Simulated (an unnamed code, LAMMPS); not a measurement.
# Which site? F in place of O in amorphous 89SiO2-11P2O5 (mol %) (96 atoms), part 2 of 4

At which site of amorphous 89SiO2-11P2O5 (mol %) (96 atoms) does F in place of O cost least, and what about the site decides it?

unnamed code; Kohn-Sham DFT, PBE, PAW (set soft_2), plane waves.

The cell: 25 Si, 6 P and 65 O. The quench rate of 50 K/ps is many orders above laboratory rates. The starting topology of bonds comes from the classical model. Sampling is at Γ alone, for a cell whose shortest periodic width is 11 Å.

So far. Step 2 (Single point at the start): The r.m.s. force at the start is 1.0 eV/Å. Step 3 (Relaxation): The relaxation converged after 22 steps, 5.67 eV below its start, with a largest force component of 0.020 eV/Å.

### 4. Single point at the relaxed geometry

One more single point at the end of the walk gives the fuller output and checks the residual forces.

input.yaml

```yaml
crystal:
  lattice:
    - [11.2619, 0.0, 0.0]
    - [0.0, 11.2619, 0.0]
    - [0.0, 0.0, 11.2619]
  atoms:
    - { symbol: Si, position: [0.92981, 0.7185, 0.69594] }
    - { symbol: Si, position: [0.40137, 0.87886, 0.10557] }
    - { symbol: Si, position: [0.17782, 0.80213, 0.23169] }
    - { symbol: Si, position: [0.42435, 0.43707, 0.47307] }
    - { symbol: Si, position: [0.82567, 0.71367, 0.94919] }
    - { symbol: Si, position: [0.9124, 0.33235, 0.88527] }
    [... 84 atom lines left out ...]
    - { symbol: O, position: [0.12606, 0.44544, 0.34332] }
    - { symbol: O, position: [0.13647, 0.03305, 0.24134] }
    - { symbol: O, position: [0.39427, 0.32572, 0.73536] }
    - { symbol: O, position: [0.44412, 0.48392, 0.33187] }
    - { symbol: O, position: [0.51682, 0.79565, 0.0753] }
    - { symbol: O, position: [0.50218, 0.56898, 0.12735] }
kpoints:
  mp_grid: { grid: [1, 1, 1] }
hamiltonian:
  xc: pbe
scf:
  occupations: { method: fermi_dirac, width: 0.025 }
output:
  forces: true
  stress: true
  populations: true
  dos:
    method: { smearing: { sigma: 0.08 } }
    de: 0.1
    projected: { site_lists: { O: [O], P: [P], Si: [Si] } }
  eigenvalues: true
  write_density: true
  write_potential: true
  volumetric_format: npy
```

Launch:

```
dft run input.yaml --threads 4 --pin off --max-ram 8192MiB --backend cpu --events-out ev --progress --plain --runs-dir out
```

Numbers of over 12 decimals in the logs are rounded to 6 here.

Output:

```text
[...]
Crystal: 96 atoms, lattice volume = 1428.351 Å³
Basis set: ecut = 420 eV, 28017 PW (Γ), exchange–correlation on 160×160×160 points (8 copies of the dense FFT grid, shifted against one another)
Bands: 356, of which v1, the nominal top of the filled ones, is band 260 counted from 1 (259 counted from 0)
Symmetry: 1 space group operations
[...]
k-points: 1
[...]
SCF iter   1: F=—  HF=-57396.554357 eV  |F-HF|=—  |Δ(HF+E_count)|=         —  Δρ=3.07e-3  dr2=2.77e-1  ethr=1.77e-3  ⟨swp⟩=7.0  Hψ=1877  notcnv=0  defer=59
[...]
SCF iter   9: F=-57396.473220 eV  HF=-57396.473220 eV  |F-HF|=8.16e-9  |Δ(HF+E_count)|=   8.39e-8  Δρ=1.59e-6  dr2=2.62e-8  ethr=1.92e-11  ⟨swp⟩=24.0  Hψ=3723  notcnv=0
SCF 1 converged in 9 iterations: F = -57396.473220 eV  dr2 = 2.62e-8
[...]
WARN: The input density's exchange-correlation potential varies sharply where the density is thin. Do not read a vacuum level from v_tot or v_xc, or from such a field of the output density. On a cell that repeats whose density bears no net charge and no dipole along the vacuum's axis use v_es (v_loc + v_h of the components); [...]
SCF converged after 9 iterations
Free energy (F): -57396.473220 eV
[...]
Internal energy: -57396.473220 eV  (E = F + TS)
E sigma→0 (E₀):  -57396.473220 eV
Fermi energy:    4.593957 eV
[...]
--- Forces (eV/Å), atoms counted from 1 ---
  atom   1  Si     0.00174964    -0.00489481     0.00466024
  atom   2  Si    -0.00608513    -0.00442309     0.00106641
  atom   3  Si     0.00519181    -0.00256989     0.00174701
  atom   4  Si    -0.00105059     0.01101285    -0.00053931
  atom   5  Si     0.00087132    -0.01059216    -0.00094103
  atom   6  Si     0.01661603     0.00364095    -0.00309091
  atom   7  Si     0.00920073    -0.00053408     0.01354057
  atom   8  Si     0.00970001    -0.01053260     0.00128952
  atom   9  Si     0.00360096     0.00493064     0.00332337
  atom  10  Si    -0.00571185    -0.01353464     0.01528318
  atom  11  Si    -0.00484718     0.00817307    -0.01587618
  atom  12  Si    -0.00037122     0.00617180    -0.00073344
  atom  13  Si     0.00343657     0.00030962    -0.00031609
  atom  14  Si    -0.01407961    -0.00417246    -0.00792669
[...]
atom  95  O     -0.00166320    -0.00135223     0.00235199
  atom  96  O      0.00505850     0.00757118    -0.00512559
  max |Σ_I F_I| component: 1.94e-5 eV/Å
--- Stress (GPa, compression-positive) ---
       -0.698139      -0.050100       0.295614
       -0.050099       1.507550      -1.307989
        0.295617      -1.307990      -0.272192
  P = ⅓ Tr σ = 0.1791 GPa (1.791 kbar)
--- Band table (eV) ---
[...]
--- Löwdin populations: 96 sites ---
  site symbol       q [e]
     0     Si      2.1821
     1     Si      2.1863
     2     Si      2.2038
[...]
95      O      6.7343
  spilling = 0.014922 (of n_electrons = 520.000000)
```

Elapsed: 22 s, on 4 threads of Arm Neoverse V2, shared host; peak memory 1.7 GiB; 83 s of CPU time.

The program notes that the exchange-correlation potential is rough where the density is thin.

The run gave:

- free energy: -57396.4732 eV
- free energy per atom: -597.8799 eV/atom
- SCF cycles: 9
- pressure: 0.1791 GPa
- r.m.s. force component: 0.00603 eV/Å
- longest force: 0.02915 eV/Å
- Fermi energy: 4.594 eV
- gap (highest filled to lowest empty level): 3.073 eV
- spilling of the projection: 0.01492

### 5. F on a site of O, site O76

The site has 2 bonded neighbours (Si2) at 1.65 Å on average, by cutoffs that count no bonds between two metal atoms or like ions. The change is made in the relaxed cell and the atoms are relaxed again, with spin allowed.

input.yaml

```yaml
crystal:
  lattice:
    - [11.2619, 0.0, 0.0]
    - [0.0, 11.2619, 0.0]
    - [0.0, 0.0, 11.2619]
  atoms:
    [... atom lines 1 to 72 left out ...]
    - { symbol: O, position: [0.19264, 0.89974, 0.58381] }
    - { symbol: O, position: [0.19588, 0.10166, 0.95374] }
    - { symbol: O, position: [0.41876, 0.88495, 0.50094] }
    - { symbol: F, position: [0.0052, 0.37637, 0.53499], spin: 0.6 }
    - { symbol: O, position: [0.48471, 0.70506, 0.61468] }
    - { symbol: O, position: [0.22112, 0.85448, 0.36014] }
    - { symbol: O, position: [0.88794, 0.41166, 0.01547] }
    [... atom lines 80 to 96 left out ...]
magnetization:
  spin_polarized: true
kpoints:
  mp_grid: { grid: [1, 1, 1] }
hamiltonian:
  xc: pbe
scf:
  occupations: { method: fermi_dirac, width: 0.025 }
  lower_state_search: "off"
output:
  forces: true
  eigenvalues: true
relax:
  f_tol: 0.05
  max_steps: 90
```

Output:

```text
[...]
Crystal: 96 atoms, lattice volume = 1428.351 Å³
Basis set: ecut = 420 eV, 28017 PW (Γ), exchange–correlation on 160×160×160 points (8 copies of the dense FFT grid, shifted against one another)
Bands: 358, of which v1, the nominal top of the filled ones, is band 261 counted from 1 (260 counted from 0)
Symmetry: 1 space group operations
[...]
k-points: 1
[...]
Starting moments: Σ|m| = 1.8 μB on 3 of 96 sites
[...]
SCF iter   1: F=—  HF=-57692.891682 eV  |F-HF|=—  |Δ(HF+E_count)|=         —  Δρ=6.21e-2 (↑6.21e-2 ↓6.03e-2)  dr2=2.04e2  dr2_m=5.07e-1  M=0.162 μB ∫|m|=0.353 μB  β_m=0.30  ethr=3.10e-3  ⟨swp⟩=7.0  Hψ=3497  notcnv=0  defer=35
[...]
SCF iter   6: F=—  HF=-57632.753986 eV  |F-HF|=—  |Δ(HF+E_count)|=   2.23e-2  Δρ=1.34e-3 (↑1.34e-3 ↓1.16e-3)  dr2=1.38e-2  dr2_m=1.61e-2  M=0.966 μB ∫|m|=1.001 μB  β_m=0.30  ethr=1.58e-5  ⟨swp⟩=4.0  Hψ=995  notcnv=0  defer=180
[...]
spin-set hold released at iteration 6 (site moments contracting): the magnetisation degrees of freedom join the quasi-Newton model from the next iteration; the mixer history was flushed
SCF iter   7: F=—  HF=-57632.758982 eV  |F-HF|=—  |Δ(HF+E_count)|=   5.00e-3  Δρ=9.63e-4 (↑9.63e-4 ↓8.67e-4)  dr2=5.19e-3  dr2_m=9.17e-3  M=0.977 μB ∫|m|=1.014 μB  β_m=0.61  ethr=2.66e-6  ⟨swp⟩=2.0  Hψ=1299  notcnv=0  defer=180
SCF iter   8: F=—  HF=-57632.772249 eV  |F-HF|=—  |Δ(HF+E_count)|=   1.33e-2  Δρ=4.77e-4 (↑4.77e-4 ↓4.24e-4)  dr2=9.72e-3  dr2_m=5.55e-4  M=0.990 μB ∫|m|=1.038 μB  β_m=0.48  ethr=9.95e-7  ⟨swp⟩=4.0  Hψ=1484  notcnv=0  defer=180
[...]
SCF iter  12: F=-57632.770625 eV  HF=-57632.770625 eV  |F-HF|=1.22e-7  |Δ(HF+E_count)|=   2.11e-6  Δρ=8.23e-6 (↑8.23e-6 ↓7.51e-6)  dr2=1.13e-6  dr2_m=5.16e-7  M=0.993 μB ∫|m|=1.047 μB  β_m=0.52  ethr=1.65e-9  ⟨swp⟩=4.5  Hψ=2410  notcnv=0
SCF iter  13: F=-57632.770626 eV  HF=-57632.770626 eV  |F-HF|=5.17e-8  |Δ(HF+E_count)|=   5.41e-7  Δρ=3.05e-6 (↑3.02e-6 ↓3.05e-6)  dr2=1.96e-7  dr2_m=6.78e-8  M=0.993 μB ∫|m|=1.047 μB  ethr=2.16e-10  ⟨swp⟩=1.5  Hψ=2216  notcnv=0
SCF 1 converged in 13 iterations: F = -57632.770626 eV  dr2 = 1.96e-7
[...]
relax step   1: F+E_penalty+E_count = -57632.77062553 eV  Δ(F+E_penalty+E_count) = +0.000e0 eV  max|allowed force component| = 4.951e0 eV/Å  Δτ_max = 0.0000 Å  (13 SCF iters, dr2 threshold 6.25e-5 eV, accepted)
[... from here on, the SCF cycles and remarks between the steps are left out ...]
relax step   2: F+E_penalty+E_count = -57633.29087829 eV  Δ(F+E_penalty+E_count) = -5.203e-1 eV  max|allowed force component| = 3.279e0 eV/Å  Δτ_max = 0.0610 Å  (6 SCF iters, dr2 threshold 1.00e-4 eV, accepted)
relax step   3: F+E_penalty+E_count = -57633.85835347 eV  Δ(F+E_penalty+E_count) = -5.675e-1 eV  max|allowed force component| = 1.110e0 eV/Å  Δτ_max = 0.2000 Å  (7 SCF iters, dr2 threshold 1.00e-4 eV, accepted)
relax step   4: F+E_penalty+E_count = -57634.01658590 eV  Δ(F+E_penalty+E_count) = -1.582e-1 eV  max|allowed force component| = 5.852e-1 eV/Å  Δτ_max = 0.1301 Å  (7 SCF iters, dr2 threshold 1.00e-4 eV, accepted)
relax step   5: F+E_penalty+E_count = -57634.05005853 eV  Δ(F+E_penalty+E_count) = -3.347e-2 eV  max|allowed force component| = 4.657e-1 eV/Å  Δτ_max = 0.0428 Å  (5 SCF iters, dr2 threshold 3.92e-5 eV, accepted)
relax step   6: F+E_penalty+E_count = -57634.10858191 eV  Δ(F+E_penalty+E_count) = -5.852e-2 eV  max|allowed force component| = 1.001e0 eV/Å  Δτ_max = 0.0436 Å  (6 SCF iters, dr2 threshold 6.03e-5 eV, accepted)
relax step   7: F+E_penalty+E_count = -57634.32727504 eV  Δ(F+E_penalty+E_count) = -2.187e-1 eV  max|allowed force component| = 2.210e0 eV/Å  Δτ_max = 0.1051 Å  (6 SCF iters, dr2 threshold 1.00e-4 eV, accepted)
relax step   8: F+E_penalty+E_count = -57634.87131178 eV  Δ(F+E_penalty+E_count) = -5.440e-1 eV  max|allowed force component| = 2.098e0 eV/Å  Δτ_max = 0.1971 Å  (7 SCF iters, dr2 threshold 1.00e-4 eV, accepted)
relax step   9: F+E_penalty+E_count = -57635.15055353 eV  Δ(F+E_penalty+E_count) = -2.792e-1 eV  max|allowed force component| = 1.449e0 eV/Å  Δτ_max = 0.1947 Å  (6 SCF iters, dr2 threshold 1.00e-4 eV, accepted)
relax step  10: F+E_penalty+E_count = -57635.29757143 eV  Δ(F+E_penalty+E_count) = -1.470e-1 eV  max|allowed force component| = 5.616e-1 eV/Å  Δτ_max = 0.2000 Å  (6 SCF iters, dr2 threshold 1.00e-4 eV, accepted)
relax step  11: F+E_penalty+E_count = -57635.33998522 eV  Δ(F+E_penalty+E_count) = -4.241e-2 eV  max|allowed force component| = 5.563e-1 eV/Å  Δτ_max = 0.1090 Å  (6 SCF iters, dr2 threshold 4.74e-5 eV, accepted)
relax step  12: F+E_penalty+E_count = -57635.39589651 eV  Δ(F+E_penalty+E_count) = -5.591e-2 eV  max|allowed force component| = 1.113e0 eV/Å  Δτ_max = 0.2000 Å  (7 SCF iters, dr2 threshold 4.65e-5 eV, accepted)
relax step  13: F+E_penalty+E_count = -57635.34494321 eV  Δ(F+E_penalty+E_count) = +5.095e-2 eV  max|allowed force component| = 2.689e0 eV/Å  Δτ_max = 0.2000 Å  (7 SCF iters, dr2 threshold 1.00e-4 eV, rejected (line search))
relax step  14: F+E_penalty+E_count = -57635.51248189 eV  Δ(F+E_penalty+E_count) = -1.166e-1 eV  max|allowed force component| = 4.305e-1 eV/Å  Δτ_max = 0.1000 Å  (9 SCF iters, accepted)
relax step  15: F+E_penalty+E_count = -57635.54782886 eV  Δ(F+E_penalty+E_count) = -3.535e-2 eV  max|allowed force component| = 9.309e-2 eV/Å  Δτ_max = 0.1000 Å  (6 SCF iters, dr2 threshold 2.78e-5 eV, accepted)
relax step  16: F+E_penalty+E_count = -57635.53645108 eV  Δ(F+E_penalty+E_count) = +1.138e-2 eV  max|allowed force component| = 2.861e-1 eV/Å  Δτ_max = 0.1500 Å  (10 SCF iters, rejected (line search))
relax step  17: F+E_penalty+E_count = -57635.56853499 eV  Δ(F+E_penalty+E_count) = -2.071e-2 eV  max|allowed force component| = 5.900e-2 eV/Å  Δτ_max = 0.0730 Å  (9 SCF iters, accepted)
relax step  18: F+E_penalty+E_count = -57635.57251379 eV  Δ(F+E_penalty+E_count) = -3.979e-3 eV  max|allowed force component| = 6.016e-2 eV/Å  Δτ_max = 0.0664 Å  (9 SCF iters, accepted)
relax step  19: F+E_penalty+E_count = -57635.53494520 eV  Δ(F+E_penalty+E_count) = +3.757e-2 eV  max|allowed force component| = 2.397e-1 eV/Å  Δτ_max = 0.1125 Å  (10 SCF iters, rejected (line search))
relax step  20: F+E_penalty+E_count = -57635.57738263 eV  Δ(F+E_penalty+E_count) = -4.869e-3 eV  max|allowed force component| = 4.898e-2 eV/Å  Δτ_max = 0.0398 Å  (9 SCF iters, accepted)
SCF converged after 9 iterations
Magnetization: 1.0000 μB (261.0000 up, 260.0000 down)
Absolute magnetization: 1.0334 μB (∫|ρ↑−ρ↓|, with the PAW one-centre terms)
[...]
Per-site moments (μB) at R_I (Å): [(0.00356532, 0.665011), (9.999072681318592e-7, 0.662415), (4.702934217207017e-6, 0.673079), (0.000178459, 0.665288), (6.882461426639204e-5, 0.659065), [...]
Free energy (F): -57635.577383 eV
[...]
Internal energy: -57635.577383 eV  (E = F + TS)
E sigma→0 (E₀):  -57635.577383 eV
Fermi energy:    4.165810 eV
[...]
Σ components = -57635.577383   (vs F -57635.577383, Δ=0.00e0)
--- Forces (eV/Å), atoms counted from 1 ---
  atom   1  Si     0.00521818    -0.00724018    -0.01253501
  atom   2  Si    -0.00407210     0.00274259    -0.00054573
  atom   3  Si     0.00787120    -0.00764788     0.01056319
  atom   4  Si     0.01012571    -0.00498922    -0.01387043
[...]
atom  96  O     -0.00248780    -0.01635619     0.00030932
  max |Σ_I F_I| component: 6.96e-5 eV/Å
--- Band table (eV) ---
[...]
--- Relaxed structure (20 steps of the walk, 17 accepted, 0 SCFs on fresh bases) ---
  F+E_penalty+E_count = -57635.57738263 eV   max|allowed force component| = 4.898e-2 eV/Å
  atoms:
    - { symbol: Si, position: [0.927942, 0.742872, 0.708912] }
    - { symbol: Si, position: [0.398111, 0.880663, 0.108845] }
    - { symbol: Si, position: [0.180054, 0.801500, 0.234776] }
    - { symbol: Si, position: [0.424389, 0.434995, 0.464227] }
[...]
- { symbol: O, position: [0.500238, 0.572217, 0.121679] }
```

Elapsed: 11 min, on 4 threads; peak memory 2.9 GiB.

The relaxation converged after 20 steps, 2.81 eV below its start, with a largest force component of 0.049 eV/Å.

The surroundings of the F atom, after relaxation, nearest first, numbered as they follow in the input and with coordinates relative to it.

| atom | x | y | z | distance (Å) | bonds | moment (μB) |
| --- | --- | --- | --- | --- | --- | --- |
| F76 | 0.00 | 0.00 | 0.00 | 0.00 | 1 | 0.02 |
| Si9 | 0.05 | 0.09 | -1.58 | 1.59 | 4 | 0.00 |
| O61 | 0.56 | -1.36 | -2.10 | 2.56 | 2 | 0.00 |
| O91 | 1.02 | 1.35 | -1.98 | 2.60 | 2 | 0.00 |
| O68 | -1.44 | 0.45 | -2.16 | 2.63 | 2 | 0.00 |
| Si7 | -1.53 | 1.90 | 1.85 | 3.06 | 3 | 0.11 |
| Si18 | -2.93 | -0.25 | -2.05 | 3.58 | 4 | 0.00 |
| O87 | -3.54 | 0.00 | -0.56 | 3.58 | 2 | 0.00 |
| O58 | 3.65 | -0.05 | -0.60 | 3.70 | 2 | 0.00 |
| O33 | 2.78 | -2.65 | -0.51 | 3.88 | 2 | 0.00 |

The column of bonds counts only the pairs O-Si within 2.08 Å, O-P within 2.08 Å, Si-F within 1.98 Å; other neighbours, such as metal atoms beside each other in a compound, aren't counted, and periodic images can show an atom twice.

The largest move is 1.00 Å, by F76.

(Continued in part 3 of 4.)

[Logs are printed without paths, hosts, clocks, repeated set-up lines and the standing remarks that a program may print on its own settings, such as how far it seeks lower states.]

[Hosts, paths, dates, database ids (printed as entryN), source tags and the programs' standing remarks are cut or masked in the printed files.]
